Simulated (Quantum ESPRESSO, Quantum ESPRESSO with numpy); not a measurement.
# CO2 (invented, CdI2 type): deformation potentials from strained cells, part 3 of 3

Wanted: volume and shear deformation potentials of CO2 (invented, CdI2 type), with elastic constants from the same runs. The cell was relaxed beforehand at this level; its volume lies 15.8 % over that of the starting entry.

Quantum ESPRESSO 7.5; DFT PBEsol, scalar-relativistic, plane waves, GBRV ultrasoft pseudopotentials.

So far. Step 2 (Ground state): At this level the gap is 4.79 eV on the k-mesh of the self-consistent run, which can miss the band edges. Step 3 (Curvature at the band edges): The refined gap is 4.781 eV, 8 meV under the value on the ground-state mesh, which misses an extremum.

### Step 15. Strained cell: along z, -1 %

bands.in reads:

```
&CONTROL
  verbosity = 'high'
  calculation   = 'bands'
  prefix        = 'x'
  outdir        = './tmp'
  pseudo_dir    = './pseudo'
/
&SYSTEM
  nbnd = 14
  ibrav       = 0
  nat         = 3
  ntyp        = 2
  ecutwfc     = 45.0
  ecutrho     = 270.0
  occupations = 'fixed'
/
&ELECTRONS
  diago_full_acc = .true.
  diago_thr_init = 1.0d-9
  conv_thr         = 1.0d-10
  mixing_beta      = 0.7
  electron_maxstep = 100
/
ATOMIC_SPECIES
 C      12.0110  C.upf
 O      15.9990  O.upf
CELL_PARAMETERS angstrom
     2.348070461    0.000000000    0.000000000
    -1.174035231    2.033488669    0.000000000
     0.000000000    0.000000000    5.052604739
ATOMIC_POSITIONS crystal
 C      0.000000000   0.000000000   0.000000000
 O      0.333333333   0.666666667   0.173265904
 O      0.666666667   0.333333333   0.826734096
K_POINTS crystal
 6
   0.500000000  0.500000000  0.000000000 1
   0.000000000  0.500000000  0.000000000 1
   0.500000000  0.000000000  0.000000000 1
  -0.186889130  0.186889130  0.111678561 1
   0.000000000 -0.186889130  0.111678561 1
  -0.186889130  0.000000000 -0.111678561 1
```

Command:

```console
$ OMP_NUM_THREADS=1 mpirun -n 4 pw.x -nk 4 -in bands.in > bands.out
```

Log:

```text
[banner, memory and clock lines left out]
Program PWSCF v.7.5

     Atomic positions and unit cell read from directory:
     ./tmp/x.save/

     Message from routine setup:
     using ibrav=0 with symmetry is DISCOURAGED, use correct ibrav instead

     G-vector sticks info

     bravais-lattice index     =            0
     lattice parameter (alat)  =       4.4372  a.u.
     unit-cell volume          =     162.8039 (a.u.)^3
     number of atoms/cell      =            3
     number of atomic types    =            2
     number of electrons       =        16.00
[...]
k = 0.5000 0.2887 0.0000 (   832 PWs)   bands (ev):

   -14.9510 -13.1480  -6.4656  -4.2550  -0.7965   1.4906   4.1248   4.3630
     9.5788  13.0660  14.7634  16.3887  20.4941  22.7543

          k =-0.1869 0.1079 0.0519 (   827 PWs)   bands (ev):

   -18.9609 -13.6434  -1.8359  -0.8432   1.3051   2.2469   4.1014   4.7983
    11.0517  12.7094  13.0967  13.7813  17.4285  25.1303

     [... levels at further points cut ...]
          k =-0.1869-0.1079-0.0519 (   827 PWs)   bands (ev):

   -18.9609 -13.6434  -1.8359  -0.8432   1.3051   2.2469   4.1014   4.7983
    11.0517  12.7094  13.0967  13.7813  17.4285  25.1303

     XML data file, pseudopotentials, collected wavefunctions
```

The job ended after 1 s (4 MPI ranks of Arm Neoverse V1, shared host; peak memory 0.16 GiB).

From the highest filled level of the list; bands 1 to 8 are filled. Levels at the listed points:

| k1 | k2 | k3 | band 6 (eV) | band 7 (eV) | band 8 (eV) | band 9 (eV) | band 10 (eV) | band 11 (eV) |
| --- | --- | --- | --- | --- | --- | --- | --- | --- |
| 0.5 | 0.5 | 0 | -3.308 | -0.6735 | -0.4353 | 4.781 | 8.268 | 9.965 |
| 0 | 0.5 | 0 | -3.308 | -0.6735 | -0.4353 | 4.781 | 8.268 | 9.965 |
| 0.5 | 0 | 0 | -3.308 | -0.6735 | -0.4353 | 4.781 | 8.268 | 9.965 |
| -0.1869 | 0.1869 | 0.1117 | -2.551 | -0.6969 | 0 | 6.253 | 7.911 | 8.298 |
| 0 | -0.1869 | 0.1117 | -2.551 | -0.6969 | 0 | 6.253 | 7.911 | 8.298 |
| -0.1869 | 0 | -0.1117 | -2.551 | -0.6969 | 0 | 6.253 | 7.911 | 8.298 |

### Step 16. Deformation potentials

Levels of different cells share no zero. Differences between bands need none; single edges are taken against the potential at the nuclei.

This step: DFT PBEsol, scalar-relativistic, plane waves, GBRV ultrasoft pseudopotentials (Quantum ESPRESSO with numpy post-processing).

Numbers from this step:

| Property | Result |
| --- | --- |
| modulus for uniform scaling (Voigt) | 166.6 GPa |
| conduction volume potential | -4.823 eV, from the electrostatic potential at the nuclei |
| valence volume potential | -1.752 eV, from the electrostatic potential at the nuclei |
| longitudinal constants | 415.8, 415.8, 6.4 GPa, along x, y and z of the run's Cartesian frame, ions relaxed |
| effective acoustic potentials | 5.75, 1.86 eV, electrons and holes, as the scattering model takes them: the volume part, with a shear part where a uniaxial potential or b and d were obtained; below cubic symmetry the r.m.s. over the strain directions that were run, each counted once |
| bulk modulus | 6.3 GPa |
| volume deformation potential of the gap | -3.071 eV, dE_gap/dlnV |

Central differences at +-0.01; hydro per unit volume strain; mean over a degenerate set; potential at the nuclei: smooth potential under a Gaussian of 0.2 Å, mean over atoms; neither reference gives absolute potentials. Deformation, by row:

| strain | band | point | kx (Å⁻¹) | ky (Å⁻¹) | kz (Å⁻¹) | dE/d(strain), from the electrostatic potential at the nuclei (eV) | the same from the deepest semicore band (eV) | lowest branch less the mean (eV) | highest branch less the mean (eV) |
| --- | --- | --- | --- | --- | --- | --- | --- | --- | --- |
| hydro | conduction | M | -1.338 | 0.772 | 0 | -4.823 | - | - | - |
| hydro | valence | (0,0.19,-0.11) | -0.5 | 0.289 | 0.137 | -1.752 | - | - | - |
| xx | conduction | M | -1.338 | 0.772 | 0 | -4.605 | - | - | - |
| xx | conduction | M | 0 | -1.545 | 0 | -12.49 | - | - | - |
| xx | valence | (0,0.19,-0.11) | -0.5 | 0.289 | 0.137 | -2.43 | - | - | - |
| xx | valence | (0,0.19,-0.11) | 0 | -0.577 | 0.137 | -2.999 | - | - | - |
| zz | conduction | M | -1.338 | 0.772 | 0 | 0.08 | - | - | - |
| zz | valence | (0,0.19,-0.11) | -0.5 | 0.289 | 0.137 | -0.023 | - | - | - |

One per cent more volume, by uniform scaling, moves the gap of 4.78 eV by -31 meV.

### Step 17. Outcome

```yaml
modulus_for_uniform_scaling_voigt: 166.6 GPa
conduction_volume_potential: -4.823 eV, from the electrostatic potential at the nuclei
valence_volume_potential: -1.752 eV, from the electrostatic potential at the nuclei
longitudinal_constants: 415.8, 415.8, 6.4 GPa, along x, y and z of the run's Cartesian frame, ions relaxed
effective_acoustic_potentials: 5.75, 1.86 eV, electrons and holes, as the scattering model takes them: the volume part, with a shear part where a uniaxial potential or b and d were obtained; below cubic symmetry the r.m.s. over the strain directions that were run, each counted once
bulk_modulus: 6.3 GPa
volume_deformation_potential_of_the_gap: -3.071 eV, dE_gap/dlnV
```

In words: The gap changes by -3.07 eV per unit of uniform volume strain; no pressure coefficient is given, since the simple scheme used here fails for monoclinic and triclinic cells, for very soft cells and where levels near the edge can cross. Uniform shrinking of the cell opens the gap. Differences between bands need no reference. Shifts of a single edge depend on the reference, and the one used here is not absolute. The structure was built on a prototype and is not known to exist; its stability against other structures was not tested. A zone-centre mode is imaginary: this structure is unstable and would distort.

[Launcher and loader lines and one remark on files are left out of these logs.]

[Logs are printed without paths, hosts, clocks, repeated set-up lines and the standing remarks that a program may print on its own settings, such as how far it seeks lower states.]

[Hosts, paths, dates, database ids (printed as entryN), source tags and the programs' standing remarks are cut or masked in the printed files.]
